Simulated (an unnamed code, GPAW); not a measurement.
# Work function of CN/Ir(100) at several levels

How far do functional and basis move the work function of CN/Ir(100)?

Calculated with GPAW 26.7.0 and the unnamed code; unnamed-code plane waves; slab in vacuum with a dipole correction, relaxation, in the first sound run; inputs show where later runs differ.

### 1. The structure

The cell holds 6 atoms: 4 Ir, 1 C and 1 N. Cell: a = 2.715 Å, b = 2.715 Å, c = 23.110 Å, α = 90.0°, β = 90.0°, γ = 90.0°. Vacuum lies along c.

### 2. Relaxing the atoms

Forces are removed first; all later runs use this geometry. The lowest 3 atoms are held at bulk positions and keep their forces.

The input, input.yaml:

```yaml
crystal:
  lattice:
    - [2.7152900398, 0.0, 0.0]
    - [0.0, 2.7152900398, 0.0]
    - [0.0, 0.0, 23.11]
  atoms:
    - { symbol: Ir, position: [0.5, 0.5, 0.3028991778] }
    - { symbol: Ir, position: [0.0, 0.0, 0.3859800952] }
    - { symbol: Ir, position: [0.5, 0.5, 0.4690610125] }
    - { symbol: Ir, position: [0.0, 0.0, 0.5521419299] }
    - { symbol: C, position: [0.0, 0.0, 0.646040675] }
    - { symbol: "N", position: [0.0, 0.0, 0.6971008222] }
kpoints:
  mp_grid: { grid: [12, 12, 1] }
hamiltonian:
  xc: pbe
scf:
  occupations: { method: fermi_dirac, width: 0.1 }
efield:
  axis: 3
  dipole_correction: true
  ramp_width: 0.05
relax:
  f_tol: 0.02
  max_steps: 60
  constraints: [{ sites: [0, 1, 2] }]
output:
  write_potential: true
  write_density: true
  volumetric_format: npy
```

Started as:

```
> dft run input.yaml --threads 2 --pin off --max-ram 4096MiB --backend cpu --events-out ev --progress --plain --runs-dir out
```

Numbers of over 12 decimals in the logs are rounded to 6 here.

What it wrote:

```text
Engine: dft, aarch64-unknown-linux-gnu
Pseudopotentials: kind: paw
Pseudopotential: Ir, paw, valence charge 17, recommended cutoff 420 eV (normal), Ir.paw
Pseudopotential: C, paw, valence charge 4, recommended cutoff 420 eV (normal), C.paw
Pseudopotential: N, paw, valence charge 5, recommended cutoff 420 eV (normal), N.paw
Functional definition: PBE
  parameter kappa = 0.804
  parameter beta = 0.066725
  exchange = pbe_x(kappa = kappa, mu = beta*pi^2/3)
  correlation = pbe_c(beta = beta)
Crystal: 6 atoms, lattice volume = 170.385 Å³
Basis set: ecut = 420 eV, 3393 PW (Γ), exchange–correlation on 40×40×320 points (8 copies of the dense FFT grid, shifted against one another)
Bands: 47, of which v1, the nominal top of the filled ones, is band 39 counted from 1 (38 counted from 0)
Symmetry: 8 space group operations
Space group: P4mm (ITA 99), of the structure as read, at distance tolerance 5.5e-5 Å
k-points: 28 of 144
Non-local potential: Ir, projectors of the file, l = 0: 3, l = 1: 2, l = 2: 2, l = 3: 1
Non-local potential: C, projectors of the file, l = 0: 2, l = 1: 2, l = 2: 1
Non-local potential: N, projectors of the file, l = 0: 2, l = 1: 2, l = 2: 1
PAW form: soft (Blöchl's): semilocal exchange-correlation on the pseudo side does not see the compensation charge
PAW one-centre angular grid: Ir, 590 points (default); XC on 64 Gauss nodes
PAW one-centre angular grid: C, 110 points (default); XC on 64 Gauss nodes
PAW one-centre angular grid: N, 110 points (default); XC on 64 Gauss nodes
Initial density: superposition of atomic densities (neutral atoms: chi_scale 0, normalization atom), corrected by the library's trained network
Initial wavefunctions: pseudopotential atomic-orbital guess
Functional: x = pbe(κ = 0.804, μ = 0.219515), c = pbe(β = 0.066725)
SCF iter   1: F=—  HF=-48371.911427 eV  |F-HF|=—  |Δ(HF+E_count)|=         —  Δρ=2.26e-2  dr2=1.68e1  ethr=1.77e-3  p=-0.099 e·Å  D=-1.05e-1 V/Å  ΔV_dip=2.43 eV  dr2_dipole=1.03e1  V_vac-E_F(+/−)=7.88/5.45 eV  ⟨swp⟩=8.3  Hψ=6047  notcnv=0
efield: sawtooth ramp at fractional position 0.9750 (placed from the atoms, in the widest stretch of the axis that holds none; the zero of the levels goes with the place), width 0.0500; the density the first Hamiltonian is built on has a dipole p = -0.099 e·Å; the dipole correction subtracts the counter field D = -1.05e-1 V/Å, which shifts the + side's vacuum level by +2.43 eV against the − side's; the planar-averaged density in the ramp window peaks in size at 9.8e-5 e/Å³
preconditioner: auto → LDOS  [metal: Δε(μ)=0.007 eV  Ē_g=7.114 eV  σ=0.100 eV  W_gap=0.02  n_scr=36 (ndim 8)  ℏωp=19.1 eV  f_vac=0.484  D(μ)=5.12/eV (n_scr^D=28)  β→1.0]
SCF iter   2: F=—  HF=-48372.192243 eV  |F-HF|=—  |Δ(HF+E_count)|=   2.81e-1  Δρ=4.26e-2  dr2=4.13e1  ethr=1.77e-3  p=-0.215 e·Å  D=-2.28e-1 V/Å  ΔV_dip=5.28 eV  dr2_dipole=2.29e1  V_vac-E_F(+/−)=10.59/5.31 eV  ⟨swp⟩=3.1  Hψ=1910  notcnv=0  defer=13  recentre
SCF iter   3: F=—  HF=-48371.684149 eV  |F-HF|=—  |Δ(HF+E_count)|=   5.08e-1  Δρ=1.24e-2  dr2=5.19e0  ethr=1.77e-3  p=-0.130 e·Å  D=-1.38e-1 V/Å  ΔV_dip=3.19 eV  dr2_dipole=3.26e0  V_vac-E_F(+/−)=8.67/5.48 eV  ⟨swp⟩=3.0  Hψ=2012  notcnv=0  defer=10
SCF iter   4: F=—  HF=-48371.583622 eV  |F-HF|=—  |Δ(HF+E_count)|=   1.01e-1  Δρ=2.04e-3  dr2=7.68e-2  ethr=1.77e-3  p=-0.154 e·Å  D=-1.63e-1 V/Å  ΔV_dip=3.78 eV  dr2_dipole=4.71e-2  V_vac-E_F(+/−)=9.29/5.51 eV  ⟨swp⟩=1.4  Hψ=1556  notcnv=0  defer=11
SCF iter   5: F=—  HF=-48371.580636 eV  |F-HF|=—  |Δ(HF+E_count)|=   2.99e-3  Δρ=6.22e-4  dr2=2.41e-3  ethr=9.97e-5  p=-0.158 e·Å  D=-1.68e-1 V/Å  ΔV_dip=3.88 eV  dr2_dipole=1.01e-3  V_vac-E_F(+/−)=9.42/5.53 eV  ⟨swp⟩=1.9  Hψ=1698  notcnv=0  defer=12
SCF iter   6: F=—  HF=-48371.580610 eV  |F-HF|=—  |Δ(HF+E_count)|=   2.64e-5  Δρ=4.04e-4  dr2=3.91e-3  ethr=3.13e-6  p=-0.159 e·Å  D=-1.68e-1 V/Å  ΔV_dip=3.89 eV  dr2_dipole=2.24e-3  V_vac-E_F(+/−)=9.46/5.56 eV  ⟨swp⟩=2.0  Hψ=2001  notcnv=0  defer=12
SCF iter   7: F=—  HF=-48371.580507 eV  |F-HF|=—  |Δ(HF+E_count)|=   1.03e-4  Δρ=1.10e-4  dr2=2.09e-4  ethr=3.13e-6  p=-0.158 e·Å  D=-1.68e-1 V/Å  ΔV_dip=3.89 eV  dr2_dipole=1.11e-4  V_vac-E_F(+/−)=9.45/5.56 eV  ⟨swp⟩=1.0  Hψ=1305  notcnv=0  defer=12
SCF iter   8: F=—  HF=-48371.580508 eV  |F-HF|=—  |Δ(HF+E_count)|=   1.22e-6  Δρ=3.91e-5  dr2=3.15e-5  ethr=2.71e-7  p=-0.158 e·Å  D=-1.68e-1 V/Å  ΔV_dip=3.88 eV  dr2_dipole=1.70e-5  V_vac-E_F(+/−)=9.45/5.57 eV  ⟨swp⟩=1.5  Hψ=1360  notcnv=0  defer=12
SCF iter   9: F=-48371.580507 eV  HF=-48371.580509 eV  |F-HF|=2.80e-6  |Δ(HF+E_count)|=   9.84e-7  Δρ=1.52e-5  dr2=2.10e-6  ethr=1.30e-8  p=-0.158 e·Å  D=-1.68e-1 V/Å  ΔV_dip=3.88 eV  dr2_dipole=8.49e-7  V_vac-E_F(+/−)=9.45/5.57 eV  ⟨swp⟩=13.6  Hψ=12104  notcnv=0
SCF 1 converged in 9 iterations: F = -48371.580507 eV  dr2 = 2.10e-6
  greatest PAW one-centre occupation: 1.000 electrons in one spin orbital (limit 2), on the Ir atom at site 2 (counted from 0), in its partial waves of l = 0
relax step   1: F+E_penalty+E_count = -48371.58050659 eV  Δ(F+E_penalty+E_count) = +0.000e0 eV  max|allowed force component| = 2.708e0 eV/Å  Δτ_max = 0.0000 Å  (9 SCF iters, dr2 threshold 1.00e-5 eV, accepted)
Initial density: handed on by an earlier stage of this run
Initial wavefunctions: those handed on with the density
iter 1 solved again at ethr=2.09e-3 eV; its pass at ethr=3.10e-3 eV (dr2=1.61e0 eV) is discarded
SCF iter   1: F=—  HF=-48372.261495 eV  |F-HF|=—  |Δ(HF+E_count)|=         —  Δρ=3.54e-2  dr2=1.65e0  ethr=2.09e-3  p=-0.158 e·Å  D=-1.68e-1 V/Å  ΔV_dip=3.88 eV  dr2_dipole=4.17e-2  V_vac-E_F(+/−)=9.45/5.57 eV  ⟨swp⟩=1.7  Hψ=5497  notcnv=0  defer=9
efield: sawtooth ramp at fractional position 0.9750 (handed on by an earlier solve), width 0.0500; the density the first Hamiltonian is built on has a dipole p = -0.158 e·Å; the dipole correction subtracts the counter field D = -1.68e-1 V/Å, which shifts the + side's vacuum level by +3.88 eV against the − side's; the planar-averaged density in the ramp window peaks in size at 1.1e-6 e/Å³
preconditioner: auto → LDOS  [metal: Δε(μ)=0.060 eV  Ē_g=7.264 eV  σ=0.100 eV  W_gap=0.15  n_scr=36 (ndim 8)  ℏωp=19.1 eV  f_vac=0.494  D(μ)=5.25/eV (n_scr^D=28)  β→1.0]
SCF iter   2: F=—  HF=-48372.106748 eV  |F-HF|=—  |Δ(HF+E_count)|=   1.55e-1  Δρ=1.41e-2  dr2=5.37e-1  ethr=2.09e-3  p=-0.155 e·Å  D=-1.64e-1 V/Å  ΔV_dip=3.79 eV  dr2_dipole=3.03e-4  V_vac-E_F(+/−)=9.37/5.57 eV  ⟨swp⟩=3.4  Hψ=2638  notcnv=0  defer=10
[...]
relax step   2: F+E_penalty+E_count = -48372.01113660 eV  Δ(F+E_penalty+E_count) = -4.306e-1 eV  max|allowed force component| = 1.040e0 eV/Å  Δτ_max = 0.1993 Å  (6 SCF iters, dr2 threshold 1.00e-4 eV, accepted)
iter 1 solved again at ethr=4.15e-4 eV; its pass at ethr=3.10e-3 eV (dr2=3.19e-1 eV) is discarded
SCF iter   1: F=—  HF=-48372.063623 eV  |F-HF|=—  |Δ(HF+E_count)|=         —  Δρ=1.82e-2  dr2=3.37e-1  ethr=4.15e-4  p=-0.155 e·Å  D=-1.65e-1 V/Å  ΔV_dip=3.80 eV  dr2_dipole=4.94e-2  V_vac-E_F(+/−)=9.37/5.57 eV  ⟨swp⟩=2.0  Hψ=5271  notcnv=0  defer=13
efield: sawtooth ramp at fractional position 0.9750 (handed on by an earlier solve), width 0.0500; the density the first Hamiltonian is built on has a dipole p = -0.155 e·Å; the dipole correction subtracts the counter field D = -1.65e-1 V/Å, which shifts the + side's vacuum level by +3.80 eV against the − side's; the planar-averaged density in the ramp window peaks in size at 4.2e-6 e/Å³
preconditioner: auto → LDOS  [metal: Δε(μ)=0.012 eV  Ē_g=7.332 eV  σ=0.100 eV  W_gap=0.03  n_scr=36 (ndim 8)  ℏωp=19.1 eV  f_vac=0.497  D(μ)=5.16/eV (n_scr^D=28)  β→1.0]
SCF iter   2: F=—  HF=-48372.018626 eV  |F-HF|=—  |Δ(HF+E_count)|=   4.50e-2  Δρ=4.49e-3  dr2=4.44e-2  ethr=4.15e-4  p=-0.151 e·Å  D=-1.60e-1 V/Å  ΔV_dip=3.70 eV  dr2_dipole=4.05e-5  V_vac-E_F(+/−)=9.29/5.59 eV  ⟨swp⟩=3.0  Hψ=2258  notcnv=0  defer=13
SCF iter   3: F=—  HF=-48372.017294 eV  |F-HF|=—  |Δ(HF+E_count)|=   1.33e-3  Δρ=1.77e-3  dr2=1.12e-2  ethr=5.77e-5  p=-0.153 e·Å  D=-1.62e-1 V/Å  ΔV_dip=3.75 eV  dr2_dipole=1.11e-4  V_vac-E_F(+/−)=9.33/5.58 eV  ⟨swp⟩=2.5  Hψ=2300  notcnv=0  defer=13
SCF iter   4: F=—  HF=-48372.015383 eV  |F-HF|=—  |Δ(HF+E_count)|=   1.91e-3  Δρ=3.35e-4  dr2=3.46e-4  ethr=1.45e-5  p=-0.153 e·Å  D=-1.62e-1 V/Å  ΔV_dip=3.74 eV  dr2_dipole=1.78e-5  V_vac-E_F(+/−)=9.33/5.58 eV  ⟨swp⟩=2.2  Hψ=2013  notcnv=0  defer=13
SCF iter   5: F=-48372.015333 eV  HF=-48372.015339 eV  |F-HF|=6.65e-6  |Δ(HF+E_count)|=   4.41e-5  Δρ=9.35e-5  dr2=2.10e-5  ethr=8.78e-8  p=-0.153 e·Å  D=-1.62e-1 V/Å  ΔV_dip=3.74 eV  dr2_dipole=6.35e-8  V_vac-E_F(+/−)=9.33/5.58 eV  ⟨swp⟩=13.1  Hψ=14418  notcnv=0
SCF 3 converged in 5 iterations: F = -48372.015333 eV  dr2 = 2.10e-5
relax step   3: F+E_penalty+E_count = -48372.01533263 eV  Δ(F+E_penalty+E_count) = -4.196e-3 eV  max|allowed force component| = 1.942e-1 eV/Å  Δτ_max = 0.1070 Å  (5 SCF iters, dr2 threshold 6.76e-5 eV, accepted)
[...]
relax step   4: F+E_penalty+E_count = -48372.02526386 eV  Δ(F+E_penalty+E_count) = -9.931e-3 eV  max|allowed force component| = 1.032e-2 eV/Å  Δτ_max = 0.0493 Å  (6 SCF iters, dr2 threshold 2.36e-6 eV, accepted)
iter 1 solved again at ethr=7.88e-10 eV; its pass at ethr=3.10e-3 eV (dr2=6.06e-7 eV) is discarded
SCF iter   1: F=—  HF=-48372.025346 eV  |F-HF|=—  |Δ(HF+E_count)|=         —  Δρ=1.68e-5  dr2=5.95e-7  ethr=7.88e-10  p=-0.153 e·Å  D=-1.62e-1 V/Å  ΔV_dip=3.75 eV  dr2_dipole=5.83e-8  V_vac-E_F(+/−)=9.33/5.58 eV  ⟨swp⟩=1.6  Hψ=3351  notcnv=0  defer=13
efield: sawtooth ramp at fractional position 0.9750 (handed on by an earlier solve), width 0.0500; the density the first Hamiltonian is built on has a dipole p = -0.153 e·Å; the dipole correction subtracts the counter field D = -1.62e-1 V/Å, which shifts the + side's vacuum level by +3.75 eV against the − side's; the planar-averaged density in the ramp window peaks in size at 2.3e-6 e/Å³
preconditioner: auto → LDOS  [metal: Δε(μ)=0.018 eV  Ē_g=7.303 eV  σ=0.100 eV  W_gap=0.04  n_scr=36 (ndim 8)  ℏωp=19.1 eV  f_vac=0.495  D(μ)=5.24/eV (n_scr^D=28)  β→1.0]
SCF iter   2: F=—  HF=-48372.025264 eV  |F-HF|=—  |Δ(HF+E_count)|=   8.17e-5  Δρ=1.14e-5  dr2=3.82e-7  ethr=7.73e-10  p=-0.153 e·Å  D=-1.62e-1 V/Å  ΔV_dip=3.75 eV  dr2_dipole=2.25e-9  V_vac-E_F(+/−)=9.33/5.58 eV  ⟨swp⟩=2.9  Hψ=2556  notcnv=0  defer=13
SCF iter   3: F=-48372.025264 eV  HF=-48372.025264 eV  |F-HF|=8.41e-8  |Δ(HF+E_count)|=   2.25e-8  Δρ=2.58e-6  dr2=2.74e-8  ethr=1.30e-10  p=-0.153 e·Å  D=-1.62e-1 V/Å  ΔV_dip=3.75 eV  dr2_dipole=2.77e-9  V_vac-E_F(+/−)=9.33/5.58 eV  ⟨swp⟩=10.1  Hψ=11634  notcnv=0
SCF 5 converged in 3 iterations: F = -48372.025264 eV  dr2 = 2.74e-8
relax step   5: F+E_penalty+E_count = -48372.02526412 eV  Δ(F+E_penalty+E_count) = -2.622e-7 eV  max|allowed force component| = 1.129e-2 eV/Å  Δτ_max = 0.0000 Å  (3 SCF iters, accepted)
NSCF: frozen V_eff on 28 k-points
the band table was solved once a step of the walk had ended and its energy, with any forces and stress, was formed, with the checks that follow a solve (6401 applications of the Hamiltonian). They found nothing against the state; the energy, forces and stress were not computed again (output.eigenvalues in the input reference)
WARN: The output density's exchange-correlation potential varies sharply where the density is thin. Do not read a vacuum level from v_tot or v_xc, or from such a field of the output density. On a cell that repeats whose density bears no net charge and no dipole along the vacuum's axis use v_es (v_loc + v_h of the components); under efield.dipole_correction with no amplitude use v_es + v_field, which holds any externa [...]
SCF converged after 3 iterations
Free energy (F): -48372.025264 eV
Harris-Foulkes:  -48372.025264 eV  (|F-HF|=8.41e-8)
Internal energy: -48371.852258 eV  (E = F + TS)
E sigma→0 (E₀):  -48371.938761 eV
Entropy (-TS):   -0.173006 eV (-28.834 meV/atom)
Fermi energy:    4.722410 eV
Dipole field:    D = -0.162153 V/Å  (p = -0.152684 e·Å, saw-weighted, corrected)
Work function:   Φ+ = 9.3270 eV   Φ− = 5.5797 eV
Levels:          The Fermi level and band energies are counted from a zero that moves with the ramp; work functions are not
--- Per-component energies (eV) ---
  E_band       = -1750.913222
  E_kinetic    = 2699.803581
  E_local      = -105511.381150  (includes V_loc(G=0)·N_el)
  E_nonlocal   = 367.596897
  E_hartree    = 51493.170660
  E_xc         = -1173.811505
  E_vxc        = -1327.650220  (∫ρ·V_xc dr)
  E_paw        = -37119.541871  (= ΣΔE_a)
  E_vpaw       = -952.680265  (= ΣTr[D̂ρ^β])
  E_aug_tail   = 0.000326  (compensation charges beyond the density's cutoff)
  E_efield     = 0.012379  (sawtooth field / dipole correction)
  E_vefield    = -12.930341  (∫n·V_field dr)
  E_ewald      = 40872.298425
  E_smearing   = -0.173006  (= −TS)
  E_closure    = 0.000000  (closes the sum)
  Σ components = -48372.025264   (vs F -48372.025264, Δ=0.00e0)
--- Forces (eV/Å), atoms counted from 1 ---
  atom   1  Ir     0.00000000     0.00000000     0.64169167
  atom   2  Ir    -0.00000000    -0.00000000    -1.26871079
  atom   3  Ir     0.00000000     0.00000000     0.61039120
  atom   4  Ir     0.00000000     0.00000000     0.00603771
  atom   5  C     -0.00000000    -0.00000000    -0.00066062
  atom   6  N      0.00000000     0.00000000     0.01129305
  max |Σ_I F_I| component: 4.22e-5 eV/Å
--- Band table (eV; the first three rows and the last of 28) ---
  k-point 0: bands = [... 35 lower, 3.8592, 3.8934, 4.6339, 4.7857, 4.7857, 5.4132, 5.7655, 5.8729, ... 4 higher]
  k-point 1: bands = [... 35 lower, 3.8842, 4.1958, 4.3707, 4.5338, 4.9812, 5.2206, 5.2748, 5.6116, ... 4 higher]
  k-point 2: bands = [... 35 lower, 3.7403, 3.8305, 4.0760, 4.1160, 4.8208, 5.0011, 5.5267, 5.9894, ... 4 higher]
  k-point 27: bands = [... 35 lower, 5.2549, 6.2913, 6.3150, 6.7223, 7.0334, 7.7053, 7.7053, 7.9863, ... 4 higher]
--- Relaxed structure (5 steps of the walk, 5 accepted, 0 SCFs on fresh bases) ---
  F+E_penalty+E_count = -48372.02526412 eV   max|allowed force component| = 1.129e-2 eV/Å
  atoms:
    - { symbol: Ir, position: [0.500000, 0.500000, 0.3028991778] }
    - { symbol: Ir, position: [0.0, 0.0, 0.3859800952] }
    - { symbol: Ir, position: [0.500000, 0.500000, 0.469061] }
    - { symbol: Ir, position: [0, 0, 0.552165] }
    - { symbol: C, position: [-1.8434116797408698e-17, 0, 0.634893] }
    - { symbol: N, position: [-1.7860218270835403e-17, 0, 0.686300] }
```

It took 44 s on 2 threads of Arm Neoverse V2, shared host; peak memory 0.47 GiB.

This run has no spin polarisation although its electron count is odd.

Relaxation path:

| step | energy less that of the first step (eV) | largest force component (eV/Å) |
| --- | --- | --- |
| 1 | 0.0000 | 2.7079 |
| 2 | -0.4306 | 1.0403 |
| 3 | -0.4348 | 0.1942 |
| 4 | -0.4448 | 0.0103 |
| 5 | -0.4448 | 0.0113 |

The run keeps the 8 symmetry operations that it works with, so distortions that break them were not tested.

The atoms that moved most (Å):

| atom | dx | dy | dz | length |
| --- | --- | --- | --- | --- |
| C5 | 0.000 | 0.000 | -0.258 | 0.258 |
| N6 | 0.000 | 0.000 | -0.250 | 0.250 |

The relaxed structure:

```xyz
6
Lattice="2.7153 0.0000 0.0000 0.0000 2.7153 0.0000 0.0000 0.0000 23.1100" Properties=species:S:1:pos:R:3
Ir    1.3576    1.3576    7.0000
Ir    0.0000    0.0000    8.9200
Ir    1.3576    1.3576   10.8400
Ir    0.0000    0.0000   12.7605
C     0.0000    0.0000   14.6724
N     0.0000    0.0000   15.8604
```

This step gave:

```
free energy             : -48372.0253 eV
smearing term TS        : 0.1730 eV
symmetry operations     : 8
upper work function     : 9.327 eV
lower work function     : 5.580 eV
dipole along the normal : -0.1527 e·Å
dipole field            : -0.1622 V/Å
vacuum level above      : 14.05 eV
vacuum level below      : 10.30 eV
```

Electrostatic potential energy of an electron (with the applied field's), less the Fermi level, planar mean against z:

z (Å), electrostatic potential energy of an electron (with the applied field's), less the Fermi level, planar mean (eV) and a bar from the least value:
```
      0.0        7.5 ############################
      0.5        5.8 ##########################
      1.0        5.6 ##########################
      1.5        5.6 ##########################
      2.0        5.6 ##########################
      2.5        5.6 ##########################
      3.0        5.6 ##########################
      3.5        5.6 ##########################
      4.0        5.6 ##########################
      4.5        5.5 ##########################
      5.0        5.3 ##########################
      5.5        4.4 #########################
      6.0        0.6 #####################
      6.5      -12.0 #########
      7.0      -20.1 
      7.5      -12.9 ########
      8.0       -4.9 ################
      8.5      -15.3 #####
      9.0      -20.6 
      9.5      -11.4 #########
     10.0       -5.9 ###############
     10.5      -17.2 ###
     11.0      -20.1 #
     11.5       -9.5 ###########
     12.0       -7.1 ##############
     12.5      -18.2 ##
     13.0      -18.4 ##
     13.5       -5.2 ###############
     14.0        1.2 ######################
     14.5       -5.6 ###############
     15.0       -2.5 ##################
     15.5       -1.3 ###################
     16.0       -2.9 ##################
     16.5        6.2 ###########################
     17.0        8.9 ##############################
     17.5        9.3 ##############################
     18.0        9.3 ##############################
     18.5        9.3 ##############################
     19.0        9.3 ##############################
     19.5        9.3 ##############################
     20.0        9.3 ##############################
     20.5        9.3 ##############################
     21.0        9.3 ##############################
     21.5        9.3 ##############################
     22.0        9.3 ##############################
     22.5        9.3 ##############################
```

Valence density, planar mean against z:

z (Å), valence density, planar mean (e/Å³) and a bar:
```
      3.0       0.00 
      3.5       0.00 
      4.0       0.00 
      4.5       0.00 
      5.0       0.01 
      5.5       0.05 #
      6.0       0.22 ###
      6.5       1.07 #################
      7.0       1.92 ##############################
      7.5       1.13 ##################
      8.0       0.52 ########
      8.5       1.32 #####################
      9.0       1.92 ##############################
      9.5       0.93 ###############
     10.0       0.56 #########
     10.5       1.51 ########################
     11.0       1.85 #############################
     11.5       0.78 ############
     12.0       0.61 #########
     12.5       1.69 ##########################
     13.0       1.72 ###########################
     13.5       0.54 ########
     14.0       0.31 #####
     14.5       0.39 ######
     15.0       0.46 #######
     15.5       0.56 #########
     16.0       0.59 #########
     16.5       0.22 ###
     17.0       0.04 #
     17.5       0.01 
     18.0       0.00 
     18.5       0.00
```

The relaxation lowered the energy of the cell by 0.445 eV.

[end of part 1 of 3]

[Logs are printed without paths, hosts, clocks, repeated set-up lines and the standing remarks that a program may print on its own settings, such as how far it seeks lower states.]

[Hosts, paths, dates, database ids (printed as entryN), source tags and the programs' standing remarks are cut or masked in the printed files.]
